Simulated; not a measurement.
# AlGaP2 (zincblende [001] superlattice) (P-4m2): band gap by G0W0 on LDA, part 2 of 2

How far does one-shot GW move the LDA gap of AlGaP2 (zincblende [001] superlattice) (P-4m2)?

LDA, then G0W0 on it, plane waves, PAW. Known limits of the many-body steps: finite bands, screening cutoff and k mesh; no spin-orbit coupling in G0W0; d shells not analysed.

So far. Step 2 (Bands along the symmetry lines): Over mesh and path the gap is 1.374 eV, from k = Γ to k = (0.500, 0.500, 0.000). The least direct gap found is 1.393 eV, at k = Γ. Step 3 (G0W0 on the 4×4×2 mesh): Over 9 of 12 irreducible mesh points the G0W0 gap is 2.042 eV, from k = Γ to k = (-0.500, -0.500, 0.000). The LDA gap of this run on the mesh is 1.361 eV. The two states that bound the G0W0 gap lie that far apart at the start, so the correction of the gap is 2.042 − 1.361 = +0.681 eV.

The structure was built from a prototype and need not be the compound's stable phase.

## 4. Spin-orbit coupling

This run has two-component orbitals with spin-orbit coupling.

This step: DFT, LDA with spin-orbit coupling, plane waves, PAW.

input.yaml

```yaml
crystal:
  lattice:
    - [3.830688335, 0.0, 0.0]
    - [0.0, 3.8306877183, 0.0]
    - [0.0, 0.0, 10.8117219548]
  atoms:
    - { symbol: Ga, position: [0.0, 0.0, 0.063424215] }
    - { symbol: P, position: [0.5, 0.0, 0.1874828193] }
    - { symbol: Ga, position: [0.5, 0.5, 0.3115414395] }
    - { symbol: P, position: [0.0, 0.5, 0.4360864885] }
    - { symbol: Al, position: [0.0, 0.0, 0.5615949064] }
    - { symbol: P, position: [0.5, 0.0, 0.6874827662] }
    - { symbol: Al, position: [0.5, 0.5, 0.813370676] }
    - { symbol: P, position: [0.0, 0.5, 0.9388790931] }
kpoints:
  mp_grid: { grid: [6, 6, 2] }
  band_path:
    path:
      - [0.0, 0.0, 0.0]
      - [0.0, 0.5, 0.0]
      - [0.5, 0.5, 0.0]
      - [0.0, 0.0, 0.5]
      - [0.0, 0.5, 0.5]
      - [0.5, 0.5, 0.5]
    npoints: 1
hamiltonian:
  xc: lda
scf:
  occupations: { method: fixed }
  n_extra_bands: 12
magnetization:
  noncollinear: true
  spin_orbit: true
output:
  eigenvalues: true
```

On the command line:

```sh
> dft run input.yaml --threads 3 --pin off --max-ram 92160MiB --backend cuda --events-out ev --progress --plain --runs-dir out --devices 1 --max-vram 13GiB  # rebuilt from the run's record
```

Numbers of over 12 decimals in the logs are rounded to 6 here.

The log of the run:

```text
[...]
GPUs: using 1 of 1 available (devices: 1).
[...]
non-collinear run that drives no moment, with spin-orbit: no starting moment large enough to seed its density (crystal.atoms[].spin), no starting occupations that ask for one, no magnetisation constraint and no magnetic field, so the semilocal B_xc is pinned to zero
[...]
GPU FFT provider: cuFFT
GPU libraries: cuBLAS 13.8.2, cuFFT 12.4.0, cuSOLVER 12.3.4
Crystal: 8 atoms, lattice volume = 158.653 Å³
Basis set: ecut = 420 eV, 3061 PW (Γ)
Bands: 64, of which v1, the nominal top of the filled ones, is band 52 counted from 1 (51 counted from 0)
Symmetry: 8 space group operations + 8 with time reversal
[...]
k-points: 20 of 72
Projection manifold: j_resolved (fully-relativistic pseudo-atomic orbitals)
[...]
GPU buffer pool allocated for 54675 grid points (all kernels)
[...]
SCF iter   1: F=—  HF=-11348.941713 eV  |F-HF|=—  |Δ(HF+E_count)|=         —  Δρ=4.43e-2  dr2=3.42e0  dr2_m=0.00e0 (ungated)  ethr=3.10e-3  |M|=0.00e0 ∫|m|=0.00e0 μB  |m|>n=0.0e0 m-floor=0.0e0 τ_xc=0.0e0  β_m=0.30  ⟨swp⟩=5.9  Hψ=5953  notcnv=0  defer=144
[...]
spin=Noncollinear: Resta preconditioning applied to the charge; magnetization (m_x, m_y, m_z) channels mix plain (no charge-response kernel on spin).
SCF iter   2: F=—  HF=-11348.300239 eV  |F-HF|=—  |Δ(HF+E_count)|=   6.41e-1  Δρ=3.17e-2  dr2=1.66e0  dr2_m=0.00e0 (ungated)  ethr=3.10e-3  |M|=0.00e0 ∫|m|=0.00e0 μB  |m|>n=0.0e0 m-floor=0.0e0 τ_xc=0.0e0  β_m=0.64  ⟨swp⟩=1.7  Hψ=1642  notcnv=0  defer=145
[...]
SCF iter   9: F=-11347.745932 eV  HF=-11347.745932 eV  |F-HF|=1.94e-9  |Δ(HF+E_count)|=   1.72e-8  Δρ=1.75e-6  dr2=7.45e-9  dr2_m=0.00e0 (ungated)  ethr=1.92e-10  |M|=0.00e0 ∫|m|=0.00e0 μB  |m|>n=0.0e0 m-floor=0.0e0 τ_xc=0.0e0  ⟨swp⟩=15.6  Hψ=5524  notcnv=0
SCF 1 converged in 9 iterations: F = -11347.745932 eV  dr2 = 7.45e-9
[...]
SCF converged after 9 iterations
Magnetization: |M| = 0.0000 μB,  M = (+0.0000, +0.0000, +0.0000) μB
Absolute magnetization: 0.0000 μB (∫|m|)
  site 0: m = (+0.0000, +0.0000, +0.0000) μB, |m| = 0.0000 μB  (R = 0.96 Å)
  site 1: m = (+0.0000, +0.0000, +0.0000) μB, |m| = 0.0000 μB  (R = 0.96 Å)
  site 2: m = (+0.0000, +0.0000, +0.0000) μB, |m| = 0.0000 μB  (R = 0.96 Å)
  site 3: m = (+0.0000, +0.0000, +0.0000) μB, |m| = 0.0000 μB  (R = 0.97 Å)
  site 4: m = (+0.0000, +0.0000, +0.0000) μB, |m| = 0.0000 μB  (R = 0.97 Å)
  site 5: m = (+0.0000, +0.0000, +0.0000) μB, |m| = 0.0000 μB  (R = 0.97 Å)
  site 6: m = (+0.0000, +0.0000, +0.0000) μB, |m| = 0.0000 μB  (R = 0.97 Å)
  site 7: m = (+0.0000, +0.0000, +0.0000) μB, |m| = 0.0000 μB  (R = 0.97 Å)
Free energy (F): -11347.745932 eV
[...]
Internal energy: -11347.745932 eV  (E = F + TS)
E sigma→0 (E₀):  -11347.745932 eV
Fermi energy:    6.144212 eV
[...]
--- Band table (eV; the first three rows and the last of 20) ---
  k-point 0: bands = [... 48 lower, 6.1432, 6.1432, 6.1442, 6.1442, 7.5124, 7.5124, 8.0012, 8.0012, ... 8 higher]
  k-point 1: bands = [... 48 lower, 5.6502, 5.6502, 5.6885, 5.6885, 7.6042, 7.6042, 7.9214, 7.9214, ... 8 higher]
  k-point 2: bands = [... 48 lower, 5.5173, 5.5283, 6.0336, 6.0357, 7.9473, 7.9486, 8.9397, 8.9411, ... 8 higher]
  k-point 19: bands = [... 48 lower, 3.2333, 3.2333, 3.2901, 3.2901, 8.3485, 8.3485, 8.6355, 8.6355, ... 8 higher]
```

It took 5.3 s on 1 × NVIDIA H100 80GB HBM3 (shared by 6 runs) with 3 threads of AMD EPYC 7R13 (Zen 3), shared host; peak memory 0.99 GiB.

This step gave:

```
gap                  : 1.348 eV
valence top at       : Γ
conduction bottom at : M
least direct gap     : 1.368 eV
```

Over mesh and listed points the gap is 1.348 eV, from k = Γ to k = (0.500, 0.500, 0.000). The least direct gap found is 1.368 eV, at k = Γ. LDA+SOC against LDA: 1.348 − 1.374 = −0.026 eV, with the same mesh, set of files (read in its fully relativistic form for the spin-orbit run) and cutoff, and both edges at the same k points. The spin-orbit run sees mesh and listed points alone, so its gap is an upper bound: the coupling can move an edge off these points, the more so as this crystal has no centre of inversion, and the change over the zone, its sign included where it is small, is not known.

## 5. Side by side

Each gap is the least one over the points named; times are wall times on shared hosts, not benchmarks. A G0W0 time includes the run's own self-consistent start. Runs with listed points see these and the mesh alone, so an edge that moves elsewhere is missed. Rows marked * are further runs, not shown as steps, whose inputs differ from the G0W0 step on the same start in the columns given; solver thresholds can differ too. Symmetry makes (0.500, 0.500, 0.000) and (-0.500, -0.500, 0.000) one point.

| level | mesh | files, cutoff | bands summed, screening | points | gap (eV) | valence top | conduction bottom | least direct gap (eV) | time |
| --- | --- | --- | --- | --- | --- | --- | --- | --- | --- |
| LDA | 6×6×2 | soft_2 PAW, 420 eV | - | mesh and path | 1.374 | Γ | (0.500, 0.500, 0.000) | 1.393 | 7.8 s |
| LDA+SOC | 6×6×2 | soft_2 PAW, 420 eV | - | mesh and listed points | 1.348 | Γ | (0.500, 0.500, 0.000) | 1.368 | 5.3 s |
| G0W0@LDA* | 4×4×2 | soft_2 PAW, 420 eV | 145, 48 eV | 9 of 12 irreducible mesh points | 1.802 | Γ | (-0.500, -0.500, 0.000) | 1.828 | 11 s |
| G0W0@LDA | 4×4×2 | soft_2 PAW, 420 eV | 499, 120 eV | 9 of 12 irreducible mesh points | 2.042 | Γ | (-0.500, -0.500, 0.000) | 2.076 | 28 s |

## 6. Outcome

```yaml
lda_gap_over_mesh_and_path: 1.374 eV, from k = Γ to k = (0.500, 0.500, 0.000)
g0w0_lda_gap_over_9_of_12_irreducible_mesh_points: 2.042 eV, from k = Γ to k = (-0.500, -0.500, 0.000)
lda_soc_gap_over_mesh_and_listed_points: 1.348 eV
gw_settings: 4×4×2 mesh, 473 empty bands, screening to 120 eV
known_limits: finite bands, screening cutoff and k mesh; no spin-orbit coupling in G0W0; d shells not analysed
```

What this shows: Over 9 of 12 irreducible mesh points the G0W0 gap is 2.042 eV, from k = Γ to k = (-0.500, -0.500, 0.000). The LDA gap of this run on the mesh is 1.361 eV. The two states that bound the G0W0 gap lie that far apart at the start, so the correction of the gap is 2.042 − 1.361 = +0.681 eV. The valence state moves by 5.708 − 6.134 = −0.426 eV and the conduction state by 7.750 − 7.495 = +0.255 eV, on the run's own scale; with 145 bands the edge states move by +0.063 and +0.505 eV, so the split between the edges depends on the bands and cutoff. Both edges that LDA shows over mesh and path lie at k points where levels were corrected. Levels at other points were not corrected, so a lower G0W0 gap elsewhere in the zone is not ruled out. From 145 bands and 48 eV to 499 bands and 120 eV the gap moves by 2.042 − 1.802 = +0.240 eV; bands and screening cutoff rise together, so their parts are not told apart. Two runs can't test a law of convergence, so the limit is not known. LDA+SOC against LDA: 1.348 − 1.374 = −0.026 eV, with the same mesh, set of files (read in its fully relativistic form for the spin-orbit run) and cutoff, and both edges at the same k points. The spin-orbit run sees mesh and listed points alone, so its gap is an upper bound: the coupling can move an edge off these points, the more so as this crystal has no centre of inversion, and the change over the zone, its sign included where it is small, is not known. What spin-orbit coupling does to the G0W0 levels was not computed, so no sum with the G0W0 gap is formed. The G0W0 runs are scalar-relativistic. One-shot GW is known to converge slowly in bands for compounds with shallow d shells. The cell holds Ga; the filling of the d shell and its place against the gap were not analysed here. No pair of G0W0 runs that differ in the mesh alone is shown (4×4×2 is a supercell whose nearest images lie 15 Å apart), so the error from the mesh is not known here. G0W0 is shown with one set of atomic data (soft_2 PAW), so the error from the files is not known here.

[Paths, hosts, dates, memory and timing lines, banners, echoed tables and standing remarks are left out of the program output.]

[Logs are printed without paths, hosts, clocks, repeated set-up lines and the standing remarks that a program may print on its own settings, such as how far it seeks lower states.]

[Runs of the session that timed out or met a known fault of the program may be left out.]

[Cells called generated may have been cut or substituted from an entry of the Crystallography Open Database or the Materials Project.]

[Hosts, paths, dates, database ids (printed as entryN), source tags and the programs' standing remarks are cut or masked in the printed files.]

[Where an RPA ε∞ is given, it is that of the G0W0 mesh and is not shown converged in it. Names of k-points follow the symmetry that the program found, which can be lower than the space group named. Band edges on a path are those of the sampled points; other points can move an edge, and change direct to indirect where valleys lie close.]

[Hybrid gaps are those of their k-mesh and are not shown converged in it.]
